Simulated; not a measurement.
**1T-TiSe2 bilayer (AA) in a perpendicular field**

Wanted: the out-of-plane response of the 1T-TiSe2 bilayer (AA). A positive field points along +c.

Method: plane-wave DFT, LDA, built-in PAW, in the first sound run; inputs show where later runs differ.

## 1. Starting point

The cell holds 6 atoms: 4 Se and 2 Ti. Its edges and angles: a = 3.540 Å, b = 3.540 Å, c = 50.810 Å, α = 90.0°, β = 90.0°, γ = 120.0°. Regions: layer 1: 1T-TiSe2, 3 atoms (2 Se and 1 Ti); layer 2: 1T-TiSe2, 3 atoms (2 Se and 1 Ti). Vacuum lies along c.

## 2. Relaxation

The starting cell is a guess, so the in-plane lattice and the atoms are relaxed first, with the slab cut off from its images along the normal.

Input file input.yaml:

```yaml
crystal:
  lattice:
    - [3.54, 0.0, 0.0]
    - [-1.77, 3.0657299294, 0.0]
    - [0.0, 0.0, 50.8098751825]
  atoms:
    - { symbol: Se, position: [0.6666666667, 0.3333333333, 0.4024808155] }
    - { symbol: Ti, position: [0.0, 0.0, 0.4359874673] }
    - { symbol: Se, position: [0.3333333333, 0.6666666667, 0.4694941191] }
    - { symbol: Se, position: [0.6666666667, 0.3333333333, 0.5305058809] }
    - { symbol: Ti, position: [0.0, 0.0, 0.5640125327] }
    - { symbol: Se, position: [0.3333333333, 0.6666666667, 0.5975191845] }
  periodic: [true, true, false]
kpoints:
  mp_grid: { grid: [12, 12, 1] }
hamiltonian:
  xc: lda
scf:
  occupations: { method: fermi_dirac, width: 0.05 }
  convergence: { dr2_threshold: 1.0e-09 }
relax:
  f_tol: 0.004
  max_steps: 90
  cell: {}
output:
  write_potential: true
  write_density: true
  volumetric_format: npy
```

Run with:

```console
dft run input.yaml --threads 4 --pin off --max-ram 12288MiB --backend cpu --events-out ev --progress --plain --runs-dir out
```

Numbers of over 12 decimals in the logs are rounded to 6 here.

Output:

```text
Warning: relax.cell: scf.convergence.dr2_threshold = 1e-9 eV is looser than the 1.51361065235e-10 eV advised for a relaxation that steers and ends on the stress (1e-10 eV for each atom of the cell: 6, times the square of relax.cell.stress_2d_tol = 0.05 N/m over 19.9 Å (the atoms' height at the walk's start and 5 Å past either face), 2.511e-2 GPa, over a crystal's default 0.05). What an SCF threshold leaves in a stress goes as its square root, and in the free energy as the threshold itself, and one threshold admits the most on a small cell: [figures from the program's tests cut] Set scf.convergence.dr2_threshold to 1.51361065235e-10 eV or tighter. [rest of the remark cut]
Engine: dft, aarch64-unknown-linux-gnu
Pseudopotentials: kind: paw
Pseudopotential: Se, paw, valence charge 16, recommended cutoff 420 eV (normal), Se.paw
Pseudopotential: Ti, paw, valence charge 12, recommended cutoff 420 eV (normal), Ti.paw
Functional definition: SPW92
  exchange = slater_x
  correlation = pw_c
Crystal: 6 atoms, lattice volume = 551.424 Å³
Basis set: ecut = 420 eV, 10663 PW (Γ)
Bands: 53, of which v1, the nominal top of the filled ones, is band 44 counted from 1 (43 counted from 0)
Symmetry: 12 space group operations
Space group: P-3m1 (ITA 164), of the structure as read, at distance tolerance 8.2e-5 Å
k-points: 19 of 144
Non-local potential: Se, projectors of the file, l = 0: 2, l = 1: 2, l = 2: 3, l = 3: 1
Non-local potential: Ti, projectors of the file, l = 0: 3, l = 1: 2, l = 2: 3, l = 3: 1
PAW form: soft (Blöchl's): semilocal exchange-correlation on the pseudo side does not see the compensation charge
PAW frozen core: Se, regenerated for the run's functional, and the local potential with it (the file was generated under x = pbe(κ = 0.804, μ = 0.219515), c = pbe(β = 0.066725))
PAW frozen core: Ti, regenerated for the run's functional, and the local potential with it (the file was generated under x = pbe(κ = 0.804, μ = 0.219515), c = pbe(β = 0.066725))
PAW one-centre angular grid: Se, 590 points (default); XC on 64 Gauss nodes
PAW one-centre angular grid: Ti, 590 points (default); XC on 64 Gauss nodes
Initial density: superposition of atomic densities (neutral atoms: chi_scale 0, normalization atom), corrected by the library's trained network
Initial wavefunctions: pseudopotential atomic-orbital guess
Functional: x = slater, c = lda
SCF iter   1: F=—  HF=-26439.451594 eV  |F-HF|=—  |Δ(HF+E_count)|=         —  Δρ=2.37e-3  dr2=4.61e-2  ethr=1.77e-3  ⟨swp⟩=12.4  Hψ=4731  notcnv=0
preconditioner: auto → LDOS  [metal: Δε(μ)=0.024 eV  Ē_g=6.470 eV  σ=0.050 eV  W_gap=0.12  n_scr=32 (ndim 8)  ℏωp=8.9 eV  f_vac=0.734  D(μ)=1.69/eV (n_scr^D=12)  β→1.0]
SCF iter   2: F=—  HF=-26439.456021 eV  |F-HF|=—  |Δ(HF+E_count)|=   4.43e-3  Δρ=2.52e-3  dr2=1.69e-1  ethr=5.24e-5  ⟨swp⟩=4.0  Hψ=2812  notcnv=0  defer=16
SCF iter   3: F=—  HF=-26439.442909 eV  |F-HF|=—  |Δ(HF+E_count)|=   1.31e-2  Δρ=1.53e-3  dr2=4.10e-2  ethr=5.24e-5  ⟨swp⟩=2.5  Hψ=1442  notcnv=0  defer=16
SCF iter   4: F=—  HF=-26439.439818 eV  |F-HF|=—  |Δ(HF+E_count)|=   3.09e-3  Δρ=2.27e-4  dr2=1.98e-3  ethr=4.66e-5  ⟨swp⟩=2.3  Hψ=1328  notcnv=0  defer=16
SCF iter   5: F=—  HF=-26439.439421 eV  |F-HF|=—  |Δ(HF+E_count)|=   3.97e-4  Δρ=5.49e-5  dr2=5.83e-5  ethr=2.25e-6  ⟨swp⟩=2.7  Hψ=1369  notcnv=0  defer=16
SCF iter   6: F=—  HF=-26439.439407 eV  |F-HF|=—  |Δ(HF+E_count)|=   1.38e-5  Δρ=1.70e-5  dr2=8.79e-6  ethr=6.62e-8  ⟨swp⟩=3.4  Hψ=1731  notcnv=0  defer=16
SCF iter   7: F=—  HF=-26439.439411 eV  |F-HF|=—  |Δ(HF+E_count)|=   3.39e-6  Δρ=5.17e-6  dr2=1.68e-7  ethr=9.99e-9  ⟨swp⟩=2.8  Hψ=1395  notcnv=0  defer=16
SCF iter   8: F=—  HF=-26439.439442 eV  |F-HF|=—  |Δ(HF+E_count)|=   3.09e-5  Δρ=2.07e-6  dr2=3.52e-8  ethr=1.90e-10  ⟨swp⟩=4.1  Hψ=2473  notcnv=0  defer=16
SCF iter   9: F=-26439.439442 eV  HF=-26439.439442 eV  |F-HF|=7.59e-9  |Δ(HF+E_count)|=   1.10e-7  Δρ=3.20e-7  dr2=4.09e-10  ethr=1.14e-12  ⟨swp⟩=10.1  Hψ=7596  notcnv=0
SCF 1 converged in 9 iterations: F = -26439.439442 eV  dr2 = 4.09e-10
  greatest PAW one-centre occupation: 1.000 electrons in one spin orbital (limit 2), on the Se atom at site 3 (counted from 0), in its partial waves of l = 2
relax step   1: F+E_penalty+E_count = -26439.43944169 eV  Δ(F+E_penalty+E_count) = +0.000e0 eV  max|allowed force component| = 1.860e0 eV/Å  Δτ_max = 0.0000 Å  P = -12.329 N/m  Ω = 551.424 Å³  fix = [c, alpha, beta]  reactions: c -0.000 N/m  (9 SCF iters, accepted)
Crystal: 6 atoms, lattice volume = 538.299 Å³
Basis set: ecut = 420 eV, 10495 PW (Γ)
Initial density: handed on by an earlier stage of this run
Initial wavefunctions: those handed on with the density
iter 1 solved again at ethr=9.15e-4 eV; its pass at ethr=3.10e-3 eV (dr2=8.05e-1 eV) is discarded
SCF iter   1: F=—  HF=-26440.392239 eV  |F-HF|=—  |Δ(HF+E_count)|=         —  Δρ=7.14e-3  dr2=8.04e-1  ethr=9.15e-4  ⟨swp⟩=1.7  Hψ=6064  notcnv=0
preconditioner: auto → LDOS  [metal: Δε(μ)=0.021 eV  Ē_g=6.883 eV  σ=0.050 eV  W_gap=0.10  n_scr=32 (ndim 8)  ℏωp=9.1 eV  f_vac=0.742  D(μ)=2.13/eV (n_scr^D=12)  β→1.0]
SCF iter   2: F=—  HF=-26440.479277 eV  |F-HF|=—  |Δ(HF+E_count)|=   8.70e-2  Δρ=9.04e-3  dr2=1.49e0  ethr=9.14e-4  ⟨swp⟩=4.0  Hψ=1793  notcnv=0
SCF iter   3: F=—  HF=-26440.292685 eV  |F-HF|=—  |Δ(HF+E_count)|=   1.87e-1  Δρ=1.77e-3  dr2=3.98e-2  ethr=9.14e-4  ⟨swp⟩=2.8  Hψ=1603  notcnv=0  defer=22
SCF iter   4: F=—  HF=-26440.284608 eV  |F-HF|=—  |Δ(HF+E_count)|=   8.08e-3  Δρ=4.97e-4  dr2=2.96e-3  ethr=4.52e-5  ⟨swp⟩=2.9  Hψ=1588  notcnv=0  defer=28
SCF iter   5: F=—  HF=-26440.283741 eV  |F-HF|=—  |Δ(HF+E_count)|=   8.67e-4  Δρ=1.05e-4  dr2=1.79e-4  ethr=3.37e-6  ⟨swp⟩=3.0  Hψ=1636  notcnv=0  defer=28
SCF iter   6: F=—  HF=-26440.283719 eV  |F-HF|=—  |Δ(HF+E_count)|=   2.22e-5  Δρ=3.03e-5  dr2=2.77e-5  ethr=2.04e-7  ⟨swp⟩=3.6  Hψ=2154  notcnv=0  defer=28
SCF iter   7: F=—  HF=-26440.283715 eV  |F-HF|=—  |Δ(HF+E_count)|=   4.04e-6  Δρ=1.21e-5  dr2=5.35e-6  ethr=3.15e-8  ⟨swp⟩=2.9  Hψ=1458  notcnv=0  defer=28
SCF iter   8: F=—  HF=-26440.283746 eV  |F-HF|=—  |Δ(HF+E_count)|=   3.11e-5  Δρ=4.97e-6  dr2=5.69e-7  ethr=6.08e-9  ⟨swp⟩=2.9  Hψ=1451  notcnv=0  defer=28
SCF iter   9: F=—  HF=-26440.283746 eV  |F-HF|=—  |Δ(HF+E_count)|=   7.11e-8  Δρ=9.98e-7  dr2=8.72e-9  ethr=6.47e-10  ⟨swp⟩=3.0  Hψ=1610  notcnv=0  defer=28
SCF iter  10: F=-26440.283746 eV  HF=-26440.283746 eV  |F-HF|=6.40e-10  |Δ(HF+E_count)|=   1.25e-8  Δρ=2.62e-7  dr2=9.24e-10  ethr=1.14e-12  ⟨swp⟩=12.2  Hψ=7239  notcnv=0
SCF 2 converged in 10 iterations: F = -26440.283746 eV  dr2 = 9.24e-10
[...]
SCF iter   6: F=—  HF=-26440.380944 eV  |F-HF|=—  |Δ(HF+E_count)|=   5.91e-6  Δρ=2.55e-5  dr2=7.61e-6  ethr=9.18e-8  ⟨swp⟩=3.0  Hψ=1598  notcnv=0  defer=20
SCF iter   7: F=—  HF=-26440.380978 eV  |F-HF|=—  |Δ(HF+E_count)|=   3.48e-5  Δρ=8.42e-6  dr2=5.02e-7  ethr=8.65e-9  ⟨swp⟩=2.9  Hψ=1535  notcnv=0  defer=20
SCF iter   8: F=—  HF=-26440.380979 eV  |F-HF|=—  |Δ(HF+E_count)|=   2.71e-7  Δρ=1.99e-6  dr2=2.85e-8  ethr=5.70e-10  ⟨swp⟩=2.9  Hψ=1564  notcnv=0  defer=20
SCF iter   9: F=-26440.380979 eV  HF=-26440.380979 eV  |F-HF|=6.40e-10  |Δ(HF+E_count)|=   1.46e-8  Δρ=4.31e-7  dr2=5.14e-10  ethr=1.14e-12  ⟨swp⟩=10.5  Hψ=8296  notcnv=0
SCF 3 converged in 9 iterations: F = -26440.380979 eV  dr2 = 5.14e-10
relax step   3: F+E_penalty+E_count = -26440.38097858 eV  Δ(F+E_penalty+E_count) = -9.723e-2 eV  max|allowed force component| = 8.810e-2 eV/Å  Δτ_max = 0.1945 Å  P = -0.429 N/m  Ω = 519.447 Å³  energy of the carried Pulay correction = +1.613e-3 eV  fix = [c, alpha, beta]  reactions: c -0.000 N/m  (9 SCF iters, accepted)
[...]
relax step   4: F+E_penalty+E_count = -26440.39801725 eV  Δ(F+E_penalty+E_count) = -1.704e-2 eV  max|allowed force component| = 1.783e-1 eV/Å  Δτ_max = 0.1945 Å  P = +0.198 N/m  Ω = 513.813 Å³  energy of the carried Pulay correction = +1.907e-3 eV  fix = [c, alpha, beta]  reactions: c +0.000 N/m  (10 SCF iters, accepted)
[...]
relax step   5: F+E_penalty+E_count = -26440.40399488 eV  Δ(F+E_penalty+E_count) = -5.978e-3 eV  max|allowed force component| = 1.503e-2 eV/Å  Δτ_max = 0.0529 Å  P = -0.058 N/m  Ω = 517.889 Å³  energy of the carried Pulay correction = +1.694e-3 eV  fix = [c, alpha, beta]  reactions: c -0.000 N/m  (9 SCF iters, accepted)
[...]
relax step   6: F+E_penalty+E_count = -26440.40413487 eV  Δ(F+E_penalty+E_count) = -1.400e-4 eV  max|allowed force component| = 2.822e-3 eV/Å  Δτ_max = 0.0047 Å  P = -0.007 N/m  Ω = 517.178 Å³  energy of the carried Pulay correction = +1.731e-3 eV  fix = [c, alpha, beta]  reactions: c -0.000 N/m  (7 SCF iters, accepted)
Initial wavefunctions: pseudopotential atomic-orbital guess (no wavefunctions were taken with the density)
iter 1 solved again at ethr=3.98e-6 eV; its pass at ethr=3.10e-3 eV (dr2=3.50e-3 eV) is discarded
SCF iter   1: F=—  HF=-26440.402684 eV  |F-HF|=—  |Δ(HF+E_count)|=         —  Δρ=3.10e-5  dr2=9.35e-7  ethr=3.98e-6  ⟨swp⟩=4.8  Hψ=7837  notcnv=0
eigensolver tolerance schedule: the retry pair's looser diagonalisation over-reported the residual by 3743.82 of it (diagonalisation noise at an unbounded share of the residual, at the tolerance the schedule requests for it); recorded, not acted on — ethr = c·dr2/N_el stays at c = 1.0e-1
preconditioner: auto → LDOS  [insulator: Δε(μ)=0.133 eV  Ē_g=7.229 eV  σ=0.050 eV  W_gap=0.50  n_scr=32 (ndim 8)  ℏωp=9.2 eV  f_vac=0.752  D(μ)=1.66/eV (n_scr^D=12)  ε∞_Penn≈2.6  β→1.0]
SCF iter   2: F=—  HF=-26440.402588 eV  |F-HF|=—  |Δ(HF+E_count)|=   9.59e-5  Δρ=1.29e-5  dr2=3.65e-6  ethr=1.06e-9  ⟨swp⟩=5.1  Hψ=3010  notcnv=0
SCF iter   3: F=—  HF=-26440.402587 eV  |F-HF|=—  |Δ(HF+E_count)|=   1.18e-6  Δρ=9.80e-6  dr2=1.32e-6  ethr=1.06e-9  ⟨swp⟩=2.8  Hψ=1927  notcnv=0
SCF iter   4: F=—  HF=-26440.402587 eV  |F-HF|=—  |Δ(HF+E_count)|=   8.66e-8  Δρ=1.55e-6  dr2=8.97e-9  ethr=1.06e-9  ⟨swp⟩=2.7  Hψ=1383  notcnv=0
SCF iter   5: F=—  HF=-26440.402587 eV  |F-HF|=—  |Δ(HF+E_count)|=   7.59e-9  Δρ=4.84e-7  dr2=2.52e-9  ethr=1.02e-11  ⟨swp⟩=4.1  Hψ=2321  notcnv=0
SCF iter   6: F=-26440.402587 eV  HF=-26440.402587 eV  |F-HF|=2.18e-10  |Δ(HF+E_count)|=  3.27e-10  Δρ=1.96e-7  dr2=5.25e-10  ethr=1.14e-12  ⟨swp⟩=14.9  Hψ=7231  notcnv=0
SCF 7 converged in 6 iterations: F = -26440.402587 eV  dr2 = 5.25e-10
relax step   7: F+E_penalty+E_count = -26440.40258698 eV  Δ(F+E_penalty+E_count) = +1.548e-3 eV  max|allowed force component| = 2.779e-3 eV/Å  Δτ_max = 0.0000 Å  P = -0.014 N/m  Ω = 517.178 Å³  fix = [c, alpha, beta]  reactions: c -0.000 N/m  stress off target by 1.41e-2 N/m on what of the cell is left free  SCF on the basis re-selected at this cell (its energy is not comparable with the rows above)  (6 SCF iters)
basis re-selected at this cell: Δ(F+E_penalty+E_count) = +1.548e-3 eV, ΔP = -0.008 N/m vs the last step (what re-selecting the basis moved, of the pressure what is left beyond the Pulay correction that the steps carried, after the strain that the cell walked since its last selection, with what the two solves' SCF thresholds leave and, on support functions, any second-order correction that the steps lacked; it is no m [...]
WARN: The output density's exchange-correlation potential varies sharply where the density is thin. Do not read a vacuum level from v_tot or v_xc, or from such a field of the output density. On a cell that repeats whose density bears no net charge and no dipole along the vacuum's axis use v_es (v_loc + v_h of the components); under efield.dipole_correction with no amplitude use v_es + v_field, which holds any externa [...]
SCF converged after 6 iterations
Free energy (F): -26440.402587 eV
Harris-Foulkes:  -26440.402587 eV  (|F-HF|=2.18e-10)
Internal energy: -26440.389147 eV  (E = F + TS)
E sigma→0 (E₀):  -26440.395867 eV
Entropy (-TS):   -0.013440 eV (-2.240 meV/atom)
Fermi energy:    -5.572051 eV
--- Per-component energies (eV) ---
  E_band       = -3181.575205
  E_kinetic    = 1026.585773
  E_local      = -628384.683136  (includes V_loc(G=0)·N_el)
  E_nonlocal   = -2335.747268
  E_hartree    = 313320.240905
  E_xc         = -611.841753
  E_vxc        = -642.576550  (∫ρ·V_xc dr)
  E_paw        = -9303.690388  (= ΣΔE_a)
  E_vpaw       = 514.376272  (= ΣTr[D̂ρ^β])
  E_aug_tail   = -0.002154  (compensation charges beyond the density's cutoff)
  E_ewald      = 299839.227525
  E_core_change = 9.521350  (= ΣΔE_core)
  E_smearing   = -0.013440  (= −TS)
  E_closure    = 0.000000  (closes the sum)
  Σ components = -26440.402587   (vs F -26440.402587, Δ=0.00e0)
--- Forces (eV/Å), atoms counted from 1 ---
  atom   1  Se    -0.00000000     0.00000000     0.00277941
  atom   2  Ti     0.00000000    -0.00000000     0.00083703
  atom   3  Se     0.00000000    -0.00000000    -0.00245600
  atom   4  Se    -0.00000000     0.00000000     0.00245600
  atom   5  Ti    -0.00000000     0.00000000    -0.00083703
  atom   6  Se     0.00000000    -0.00000000    -0.00277941
  max |Σ_I F_I| component: 4.63e-18 eV/Å
--- 2D stress c σ (N/m, compression-positive) ---
       -0.014082      -0.000000      -0.000000
       -0.000000      -0.014082      -0.000000
       -0.000000      -0.000000      -0.000000
  P = ½ c Tr σ = -0.0141 N/m
--- Band table (eV; the first three rows and the last of 19) ---
  k-point 0: bands = [... 40 lower, -5.0027, -5.0027, -4.9912, -4.9912, -4.9235, -4.9235, -4.8626, -4.7652, ... 5 higher]
  k-point 1: bands = [... 40 lower, -5.8990, -5.7771, -5.5530, -5.4482, -4.9412, -4.8174, -4.4275, -4.4126, ... 5 higher]
  k-point 2: bands = [... 40 lower, -6.8745, -6.0725, -6.0504, -5.9365, -5.0785, -4.9485, -4.1929, -4.0779, ... 5 higher]
  k-point 18: bands = [... 40 lower, -8.0494, -8.0494, -7.7553, -7.7553, -4.2048, -4.2001, -4.0983, -4.0983, ... 5 higher]
  the weakly bound empty levels are not read free of the cell's end (no_gap_told)
--- Relaxed structure (6 steps of the walk, 6 accepted, 1 SCFs on fresh bases) ---
  F+E_penalty+E_count = -26440.40258698 eV   max|allowed force component| = 2.779e-3 eV/Å   (the final SCF, on the basis selected at the relaxed cell)
  cell:  # Å, volume = 517.1777 Å³
    - [3.428314, 0.0, 0]
    - [-1.714157, 2.969007, 0]
    - [0, 0, 50.8098751825]
  atoms:
    - { symbol: Se, position: [0.666667, 0.333333, 0.411939] }
    - { symbol: Ti, position: [6.873713544637265e-18, 0, 0.442458] }
    - { symbol: Se, position: [0.333333, 0.666667, 0.472749] }
    - { symbol: Se, position: [0.666667, 0.333333, 0.527251] }
    - { symbol: Ti, position: [-6.8737135446372654e-18, 0, 0.557542] }
    - { symbol: Se, position: [0.333333, 0.666667, 0.588061] }
```

Elapsed: 65 s, on 4 threads of Arm Neoverse V1, shared host; peak memory 1.2 GiB; 4.2 min of CPU time.

The steps of the relaxation:

```tsv
step	energy less that of the first step (eV)	largest force component (eV/Å)	volume (Å³)
1	0.0000	1.8599	551.42
2	-0.8443	0.0642	538.30
3	-0.9415	0.0881	519.45
4	-0.9586	0.1783	513.81
5	-0.9646	0.0150	517.89
6	-0.9647	0.0028	517.18
7*	-0.9631	0.0028	517.18
```

Relaxation steps marked * repeat the geometry before them on a plane-wave basis chosen anew for their cell, so energy and pressure can jump there.

Forces are held to the 12 operations that the run works with; a distortion that breaks them can't arise in this run.

```tsv
cell as run	before	after	change
a (Å)	3.540	3.428	-3.2 %
b (Å)	3.540	3.428	-3.2 %
```

The atoms that moved most (Å, along periodic axes as changes of fractional coordinates times the final cell, across vacuum about the mean position):

```tsv
atom	dx	dy	dz	length
Se6	0.000	0.000	-0.481	0.481
Se1	0.000	0.000	0.481	0.481
Ti2	0.000	0.000	0.329	0.329
Ti5	0.000	0.000	-0.329	0.329
Se4	0.000	0.000	-0.165	0.165
Se3	0.000	0.000	0.165	0.165
```

The relaxed structure:

```xyz
6
Lattice="3.4283 0.0000 0.0000 -1.7142 2.9690 0.0000 0.0000 0.0000 50.8099" Properties=species:S:1:pos:R:3
Se    1.7142    0.9897   20.9306
Ti    0.0000    0.0000   22.4812
Se    0.0000    1.9793   24.0203
Se    1.7142    0.9897   26.7895
Ti    0.0000    0.0000   28.3286
Se    0.0000    1.9793   29.8793
```

Numbers from this step:

```
energy at zero smearing : -26440.3959 eV
```

The lattice constant a goes from 3.540 to 3.428 Å.

[end of part 1 of 4]

[Logs are printed without paths, hosts, clocks, repeated set-up lines and the standing remarks that a program may print on its own settings, such as how far it seeks lower states.]

[Hosts, paths, dates, database ids (printed as entryN), source tags and the programs' standing remarks are cut or masked in the printed files.]

[Maps of the electrostatic potential energy from the program leave out the sawtooth potential of an applied field or a dipole correction, so their vacuum need not be flat; planar profiles and work functions include it.]
